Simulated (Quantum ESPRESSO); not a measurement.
# Simulated XPS, UPS and emission spectra of Na3AsBr6, part 6 of 11

Wanted: projected DOS of Na3AsBr6, weighted into photoemission and X-ray emission spectra, at several levels of theory.

Quantum ESPRESSO 7.5; DFT, PBE, plane waves, ultrasoft GBRV pseudopotentials, scalar-relativistic (the session's first sound run).

So far. Step 5 (The base run: bands): On this path the gap is indirect, 2.48 eV, with the valence top at W and the conduction bottom at L. The least direct gap is 2.70 eV. Step 6 (With spin–orbit coupling: self-consistent run): The run ends at a pressure of -0.06 GPa, with forces up to 0.0052 eV/Å.

## (7) With spin–orbit coupling: levels for the DOS

Level of this step: DFT, PBE, plane waves, norm-conserving PseudoDojo pseudopotentials, with spin-orbit coupling (Quantum ESPRESSO).

The levels for the density of states are solved on the fixed potential, without another SCF cycle.

File nscf.in:

```
&control
  calculation = 'nscf'
  prefix = 'pes'
  outdir = './tmp'
  pseudo_dir = './pp'
  verbosity = 'high'
/
&system
  ibrav = 0
  nat = 10
  ntyp = 3
  ecutwfc = 88.0
  ecutrho = 352.0
  occupations = 'smearing'
  nbnd = 132
  smearing = 'fd'
  degauss = 0.00147
  noncolin = .true.
  lspinorb = .true.
/
&electrons
  conv_thr = 6e-08
  mixing_beta = 0.5
  electron_maxstep = 120
  diago_full_acc = .true.
/
ATOMIC_SPECIES
Br 79.9040 Br.upf
As 74.9216 As.upf
Na 22.9898 Na.upf
CELL_PARAMETERS angstrom
 0.000000000 5.507640000 5.507640000
 5.507640000 0.000000000 5.507640000
 5.507640000 5.507640000 0.000000000
ATOMIC_POSITIONS crystal
Br 0.759626000 0.759626000 0.240374000
Br 0.759626000 0.240374000 0.759626000
Br 0.240374000 0.759626000 0.240374000
Br 0.240374000 0.759626000 0.759626000
Br 0.240374000 0.240374000 0.759626000
Br 0.759626000 0.240374000 0.240374000
As 0.000000000 0.000000000 0.000000000
Na 0.500000000 0.500000000 0.500000000
Na 0.250000000 0.250000000 0.250000000
Na 0.750000000 0.750000000 0.750000000
K_POINTS automatic
6 6 6 0 0 0
```

Started as:

```sh
$ OMP_NUM_THREADS=1 mpirun -n 4 pw.x -nk 4 -in nscf.in > nscf.out
```

The program printed:

```text
[banner, memory and clock lines left out]
Program PWSCF v.7.5 starts

          URL

     Atomic positions and unit cell read from directory:
     ./tmp/pes.save/

     Message from routine setup:
     using ibrav=0 with symmetry is DISCOURAGED, use correct ibrav instead

     G-vector sticks info

     bravais-lattice index     =            0
     lattice parameter (alat)  =      14.7190  a.u.
     unit-cell volume          =    2254.8790 (a.u.)^3
     number of atoms/cell      =           10
     number of atomic types    =            3
     number of electrons       =        84.00
     number of Kohn-Sham states=          132
     kinetic-energy cutoff     =      88.0000  Ry
     charge density cutoff     =     352.0000  Ry
     Exchange-correlation= PBE
                           (   1   4   3   4   0   0   0)
     Non magnetic calculation with spin-orbit

     celldm(1)=  14.719037  celldm(2)=   0.000000  celldm(3)=   0.000000
     celldm(4)=   0.000000  celldm(5)=   0.000000  celldm(6)=   0.000000

     crystal axes: (cart. coord. in units of alat)
               a(1) = (   0.000000   0.707107   0.707107 )
               a(2) = (   0.707107   0.000000   0.707107 )
               a(3) = (   0.707107   0.707107   0.000000 )

     reciprocal axes: (cart. coord. in units 2 pi/alat)
               b(1) = ( -0.707107  0.707107  0.707107 )
               b(2) = (  0.707107 -0.707107  0.707107 )
               b(3) = (  0.707107  0.707107 -0.707107 )

     PseudoPot. # 1 for Br read from file:
     ./pp/Br.upf
     Pseudo is Norm-conserving + core correction, Zval =  7.0
     Generated using ONCVPSP code by D. R. Hamann
     Using radial grid of 1110 points, 10 beta functions with:
                l(1) =   0
                l(2) =   0
                l(3) =   1
                l(4) =   1
                l(5) =   1
                l(6) =   1
                l(7) =   2
                l(8) =   2
                l(9) =   2
               l(10) =   2

     PseudoPot. # 2 for As read from file:
     ./pp/As.upf
     Pseudo is Norm-conserving + core correction, Zval = 15.0
     Generated using ONCVPSP code by D. R. Hamann
     Using radial grid of 1358 points, 10 beta functions with:
                l(1) =   0
                l(2) =   0
                l(3) =   1
                l(4) =   1
                l(5) =   1
                l(6) =   1
                l(7) =   2
                l(8) =   2
                l(9) =   2
               l(10) =   2

     PseudoPot. # 3 for Na read from file:
     ./pp/Na.upf
     Pseudo is Norm-conserving, Zval =  9.0
     Generated using ONCVPSP code by D. R. Hamann
     Using radial grid of 1992 points,  6 beta functions with:
                l(1) =   0
                l(2) =   0
                l(3) =   1
                l(4) =   1
                l(5) =   1
                l(6) =   1

     atomic species   valence    mass     pseudopotential
     Br                7.00    79.90400     Br( 1.00)
     As               15.00    74.92160     As( 1.00)
     Na                9.00    22.98980     Na( 1.00)

     48 Sym. Ops., with inversion, found

                                    s                        frac. trans.

      isym =  1     identity

 cryst.   s( 1) = (     1          0          0      )
                  (     0          1          0      )
                  (     0          0          1      )

 cart.    s( 1) = (  1.0000000 -0.0000000  0.0000000 )
                  ( -0.0000000  1.0000000  0.0000000 )
                  ( -0.0000000  0.0000000  1.0000000 )

      isym =  2     180 deg rotation - cart. axis [0,0,1]

 cryst.   s( 2) = (     0          1         -1      )
                  (     1          0         -1      )
                  (     0          0         -1      )

 cart.    s( 2) = ( -1.0000000  0.0000000  0.0000000 )
                  (  0.0000000 -1.0000000  0.0000000 )
                  (  0.0000000 -0.0000000  1.0000000 )

      isym =  3     180 deg rotation - cart. axis [0,1,0]

 cryst.   s( 3) = (     0         -1          1      )
                  (     0         -1          0      )
                  (     1         -1          0      )

 cart.    s( 3) = ( -1.0000000 -0.0000000 -0.0000000 )
                  (  0.0000000  1.0000000 -0.0000000 )
                  (  0.0000000  0.0000000 -1.0000000 )

      isym =  4     180 deg rotation - cart. axis [1,0,0]

 cryst.   s( 4) = (    -1          0          0      )
                  (    -1          0          1      )
                  (    -1          1          0      )

 cart.    s( 4) = (  1.0000000  0.0000000 -0.0000000 )
                  ( -0.0000000 -1.0000000 -0.0000000 )
                  ( -0.0000000 -0.0000000 -1.0000000 )

      isym =  5     180 deg rotation - cart. axis [1,1,0]

 cryst.   s( 5) = (    -1          0          1      )
[...]
cart.    s( 5) = ( -0.0000000  1.0000000 -0.0000000 )
[...]
isym =  6     180 deg rotation - cart. axis [1,-1,0]

 cryst.   s( 6) = (     0         -1          0      )
[...]
cart.    s( 6) = (  0.0000000 -1.0000000 -0.0000000 )
[...]
isym =  7      90 deg rotation - cart. axis [0,0,-1]

 cryst.   s( 7) = (     0          1          0      )
[...]
cart.    s( 7) = (  0.0000000  1.0000000  0.0000000 )
[...]
isym =  8      90 deg rotation - cart. axis [0,0,1]

 cryst.   s( 8) = (     1          0         -1      )
[...]
cart.    s( 8) = ( -0.0000000 -1.0000000  0.0000000 )
[...]
isym =  9     180 deg rotation - cart. axis [1,0,1]

 cryst.   s( 9) = (    -1          1          0      )
[...]
cart.    s( 9) = (  0.0000000  0.0000000  1.0000000 )
[...]
isym = 10     180 deg rotation - cart. axis [-1,0,1]

 cryst.   s(10) = (     0          0         -1      )
[...]
cart.    s(10) = ( -0.0000000  0.0000000 -1.0000000 )
[...]
isym = 11      90 deg rotation - cart. axis [0,1,0]

 cryst.   s(11) = (     0          0          1      )
[...]
cart.    s(11) = ( -0.0000000 -0.0000000  1.0000000 )
[...]
isym = 12      90 deg rotation - cart. axis [0,-1,0]

 cryst.   s(12) = (     1         -1          0      )
[...]
cart.    s(12) = (  0.0000000 -0.0000000 -1.0000000 )
[...]
isym = 13     180 deg rotation - cart. axis [0,1,1]

 cryst.   s(13) = (     1          0          0      )
[...]
k(    6) = (   0.3535534   0.1178511  -0.1178511), wk =   0.1111111
        k(    7) = (  -0.2357023  -0.4714045   0.4714045), wk =   0.1111111
        k(    8) = (  -0.1178511  -0.3535534   0.3535534), wk =   0.1111111
        k(    9) = (   0.0000000  -0.2357023   0.2357023), wk =   0.0555556
        k(   10) = (   0.4714045   0.0000000  -0.0000000), wk =   0.0277778
        k(   11) = (  -0.1178511  -0.5892557   0.5892557), wk =   0.1111111
        k(   12) = (  -0.0000000  -0.4714045   0.4714045), wk =   0.0555556
        k(   13) = (  -0.7071068   0.0000000   0.0000000), wk =   0.0138889
        k(   14) = (  -0.2357023  -0.4714045   0.7071068), wk =   0.1111111
        k(   15) = (  -0.1178511  -0.3535534   0.5892557), wk =   0.1111111
        k(   16) = (  -0.7071068   0.2357023   0.0000000), wk =   0.0555556

                       cryst. coord.
[...]
k(    9) = (  -0.0000000   0.1666667  -0.1666667), wk =   0.0555556
        k(   10) = (  -0.0000000   0.3333333   0.3333333), wk =   0.0277778
        k(   11) = (   0.0000000   0.3333333  -0.5000000), wk =   0.1111111
        k(   12) = (   0.0000000   0.3333333  -0.3333333), wk =   0.0555556
        k(   13) = (   0.0000000  -0.5000000  -0.5000000), wk =   0.0138889
        k(   14) = (   0.1666667   0.3333333  -0.5000000), wk =   0.1111111
        k(   15) = (   0.1666667   0.3333333  -0.3333333), wk =   0.1111111
        k(   16) = (   0.1666667  -0.5000000  -0.3333333), wk =   0.0555556

     Dense  grid:   251351 G-vectors     FFT dimensions: (  90,  90,  90)

     Dynamical RAM for                 wfc:     126.63 MB

     Dynamical RAM for     wfc (w. buffer):     126.63 MB

     Dynamical RAM for           str. fact:      11.51 MB

     Dynamical RAM for           local pot:       0.00 MB

     Dynamical RAM for          nlocal pot:     134.30 MB

     Dynamical RAM for                qrad:      11.83 MB

     Dynamical RAM for          rho,v,vnew:     112.77 MB

     Dynamical RAM for           G-vectors:      16.30 MB

     Dynamical RAM for          h,s,v(r/c):       3.19 MB

     Dynamical RAM for          <psi|beta>:       1.13 MB

     Dynamical RAM for                 psi:     253.25 MB

     Dynamical RAM for                hpsi:     253.25 MB

     Dynamical RAM for      wfcinit/wfcrot:     190.34 MB

     The potential is recalculated from file :
     ./tmp/pes.save/charge-density

     Starting wfcs are   96 randomized atomic wfcs +   36 random wfcs

     Band Structure Calculation
     Davidson diagonalization with overlap

     Computing kpt #:     1  of     4 on this pool

     Computing kpt #:     2  of     4 on this pool

     Computing kpt #:     3  of     4 on this pool
     c_bands:  2 eigenvalues not converged

     Computing kpt #:     4  of     4 on this pool

     ethr =  7.14E-11,  avg # of iterations = 69.9

     End of band structure calculation

          k = 0.0000 0.0000 0.0000 ( 31283 PWs)   bands (ev):

   -50.5159 -50.5159 -50.5159 -50.5159 -49.0212 -49.0212 -34.9782 -34.9782
   -34.9782 -34.9782 -34.2523 -34.2523 -34.2485 -34.2485 -34.2485 -34.2485
   -22.5335 -22.5335 -22.5334 -22.5334 -22.3542 -22.3542 -22.3542 -22.3542
   -22.3541 -22.3541 -22.3541 -22.3541 -21.0796 -21.0796 -20.9013 -20.9013
   -20.9013 -20.9013 -12.7216 -12.7216 -11.9049 -11.9049 -11.9016 -11.9016
   -11.9016 -11.9016 -11.6695 -11.6695 -11.6695 -11.6695  -8.1898  -8.1898
    -2.3559  -2.3559  -2.3559  -2.3559  -2.3044  -2.3044  -0.8692  -0.8692
    -0.8692  -0.8692  -0.6458  -0.6458   0.1448   0.1448   0.2626   0.2626
     0.2626   0.2626   0.3099   0.3099   0.4889   0.4889   0.4889   0.4889
     0.7330   0.7330   0.7871   0.7871   0.7871   0.7871   1.0981   1.0981
     1.3487   1.3487   1.3487   1.3487   4.3227   4.3227   4.4291   4.4291
     4.5254   4.5254   4.5254   4.5254   5.2027   5.2027   8.3792   8.3792
     8.3792   8.3792   8.4497   8.4497   8.4497   8.4497   8.4544   8.4544
     9.3788   9.3788   9.4956   9.4956   9.5372   9.5372   9.5372   9.5372
     9.6632   9.6632   9.6632   9.6632   9.7468   9.7468  10.2926  10.2926
    10.3202  10.3202  10.3202  10.3202  11.9564  11.9564  11.9564  11.9564
    11.9695  11.9695  12.6787  12.6787

     occupation numbers
[...]
0.0000   0.0000   0.0000   0.0000

          k = 0.1179 0.1179-0.1179 ( 31359 PWs)   bands (ev):

[...]
12.1747  12.1747  12.4495  12.4495

     occupation numbers
[...]
0.0000   0.0000   0.0000   0.0000

          k = 0.2357 0.2357-0.2357 ( 31473 PWs)   bands (ev):

[...]
12.0496  12.0496  12.4631  12.4634

     occupation numbers
[...]
0.0000   0.0000   0.0000   0.0000

          k =-0.3536-0.3536 0.3536 ( 31410 PWs)   bands (ev):

[...]
11.8983  11.8983  12.1218  12.1218

     occupation numbers
[...]
0.0000   0.0000   0.0000   0.0000

          k = 0.2357 0.0000-0.0000 ( 31407 PWs)   bands (ev):

[...]
12.1286  12.1286  12.1560  12.1560

     occupation numbers
[...]
0.0000   0.0000   0.0000   0.0000

          k = 0.3536 0.1179-0.1179 ( 31436 PWs)   bands (ev):

[...]
11.9298  11.9298  12.1005  12.1005

     occupation numbers
[...]
0.0000   0.0000   0.0000   0.0000

          k =-0.2357-0.4714 0.4714 ( 31420 PWs)   bands (ev):

[...]
11.9316  11.9316  12.1402  12.1402

     occupation numbers
[...]
0.0000   0.0000   0.0000   0.0000

          k =-0.1179-0.3536 0.3536 ( 31426 PWs)   bands (ev):

[...]
12.1104  12.1104  12.3603  12.3604

     occupation numbers
[...]
0.0000   0.0000   0.0000   0.0000

          k = 0.0000-0.2357 0.2357 ( 31412 PWs)   bands (ev):

[...]
occupation numbers
[...]
k = 0.4714 0.0000-0.0000 ( 31475 PWs)   bands (ev):

[...]
occupation numbers
[...]
k =-0.1179-0.5893 0.5893 ( 31431 PWs)   bands (ev):

[...]
occupation numbers
[...]
k =-0.0000-0.4714 0.4714 ( 31400 PWs)   bands (ev):

[...]
occupation numbers
[...]
k =-0.7071 0.0000 0.0000 ( 31476 PWs)   bands (ev):

[...]
11.7198  11.7198  11.7405  11.7405

     occupation numbers
[...]
0.0000   0.0000   0.0000   0.0000

          k =-0.2357-0.4714 0.7071 ( 31439 PWs)   bands (ev):

[...]
11.8146  11.8146  11.9787  11.9787

     occupation numbers
[...]
0.0000   0.0000   0.0000   0.0000

          k =-0.1179-0.3536 0.5893 ( 31446 PWs)   bands (ev):

[...]
11.6954  11.6954  12.1455  12.1455

     occupation numbers
[...]
0.0000   0.0000   0.0000   0.0000

          k =-0.7071 0.2357 0.0000 ( 31450 PWs)   bands (ev):

[...]
11.6120  11.6120  12.0173  12.0173

     occupation numbers
[...]
1.0000   1.0000   1.0000   1.0000   1.0000   1.0000   1.0000   1.0000
     1.0000   1.0000   1.0000   1.0000   1.0000   1.0000   1.0000   1.0000
     1.0000   1.0000   1.0000   1.0000   0.0000   0.0000   0.0000   0.0000
     0.0000   0.0000   0.0000   0.0000   0.0000   0.0000   0.0000   0.0000
     0.0000   0.0000   0.0000   0.0000   0.0000   0.0000   0.0000   0.0000
     0.0000   0.0000   0.0000   0.0000   0.0000   0.0000   0.0000   0.0000
     0.0000   0.0000   0.0000   0.0000   0.0000   0.0000   0.0000   0.0000
     0.0000   0.0000   0.0000   0.0000   0.0000   0.0000   0.0000   0.0000
     0.0000   0.0000   0.0000   0.0000

     the Fermi energy is     2.9421 ev
     (compare with:     2.9422 eV, computed in scf)

     XML data file, pseudopotentials, collected wavefunctions

                                        0.00s GPU  (     401 calls)
```

Elapsed: 6.4 min, on 4 MPI ranks of AMD EPYC 9B45 (Zen 5), shared host.

(Continued in part 7 of 11.)

[Logs are printed without paths, hosts, clocks, repeated set-up lines and the standing remarks that a program may print on its own settings, such as how far it seeks lower states.]

[Hosts, paths, dates, database ids (printed as entryN), source tags and the programs' standing remarks are cut or masked in the printed files.]

[Maps of the electrostatic potential energy from the unnamed code leave out the sawtooth potential of an applied field or a dipole correction, so their vacuum need not be flat; work functions include it.]

[Peak lists hold at most the 14 tallest peaks of each spectrum; further lines can be left out.]
